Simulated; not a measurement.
## ScB3 (built on the sites of a database entry of ScGa3), mode at q = (-0.5, -0.5, -0.5) of 529.3i cm⁻¹, pattern of space group no. 225: energy from the parent against largest atomic shift, fitted and tested on a withheld row

System: ScB3 (built on the sites of a database entry of ScGa3), mode at q = (-0.5, -0.5, -0.5) of 529.3i cm⁻¹, pattern of space group no. 225, 2 Sc and 6 B in the cell. Cell as run: a = 4.616, b = 4.616, c = 4.616 Å, angles 90.0, 60.0, 60.0°, 8 atoms. From the study “ScB3 (built on the sites of a database entry of ScGa3): following an unstable mode”.

Method: DFT LDA, scalar-relativistic, plane waves, norm-conserving pseudopotentials. Settings shared by all rows: cutoff 1061.24 eV, Methfessel-Paxton occupations, smearing width 0.15 eV. Each path keeps the symmetry of its pattern, so a lower phase may lie along a pattern not tried. The starting cell was built on a prototype and not taken from a measurement, so the phase need not exist.

The table, with one value held back:

| largest atomic shift (Å) | energy from the parent (meV/atom) |
| --- | --- |
| 0 | 0.0 |
| 0.04 | -7.3 |
| 0.08 | -28.2 |
| 0.14 | ? |
| 0.22 | -185.1 |
| 0.32 | -325.5 |
| 0.45 | -326.4 |
| 0.6 | 485.1 |

What energy from the parent should the row at largest atomic shift = 0.14 Å hold? Fit a suitable law to the other rows.

**Law.** Measured from the parent, where it is zero, the energy is expanded in even powers of the amplitude, as for a mode whose two signs are alike. In symbols, E = c2 u² + c4 u⁴ + c6 u⁶, with energy from the parent in meV/atom.

**Fit.** Least squares on 6 rows gives c2 = -4459.12, c4 = 11363.6 and c6 = 13240.2.

| largest atomic shift (Å) | computed | fit | computed − fit |
| --- | --- | --- | --- |
| 0.04 | -7.3 | -7.11 | -0.19 |
| 0.08 | -28.2 | -28.07 | -0.13 |
| 0.22 | -185.1 | -187.70 | 2.60 |
| 0.32 | -325.5 | -323.24 | -2.26 |
| 0.45 | -326.4 | -327.05 | 0.65 |
| 0.6 | 485.1 | 485.17 | -0.07 |

The quadratic term is negative, so the parent is unstable along this mode; the fit's minimum lies at u = 0.393 Å, 369 meV/atom down.

**Prediction.** At largest atomic shift = 0.14 Å the law predicts -82.93 meV/atom. The computed value is -82.3 meV/atom, 0.63 above the prediction. The row lies between fitted rows, so this is an interpolation. The miss is smaller than the rms residual of the fit, 1.43.

Wall times in the study that this comes from, which may hold more runs than are used here (LDA, ScB3, cutoff 1061.2 eV), all on 4 threads of Arm Neoverse V1, shared host:

| run | atoms | k-mesh | q-mesh | runs | wall time |
| --- | --- | --- | --- | --- | --- |
| SCF | 4 | 6×6×6 | – | 1 | 0.7 s |
| cell relaxation | 4 | 6×6×6 | – | 1 | 4.5 s |
| cell relaxation | 4 | 12×12×12 | – | 2 | 4.8 to 6 s each |
| DFPT phonons | 4 | 12×12×12 | – | 1 | 44 s |
| DFPT phonons | 4 | 12×12×12 | 4×4×4 | 1 | 18 min |
| SCF | 8 | 10×10×10 | – | 8 | 4.3 to 6.2 s each |

[Hosts, paths, dates, database ids (printed as entryN), source tags and the programs' standing remarks are cut or masked in the printed files.]
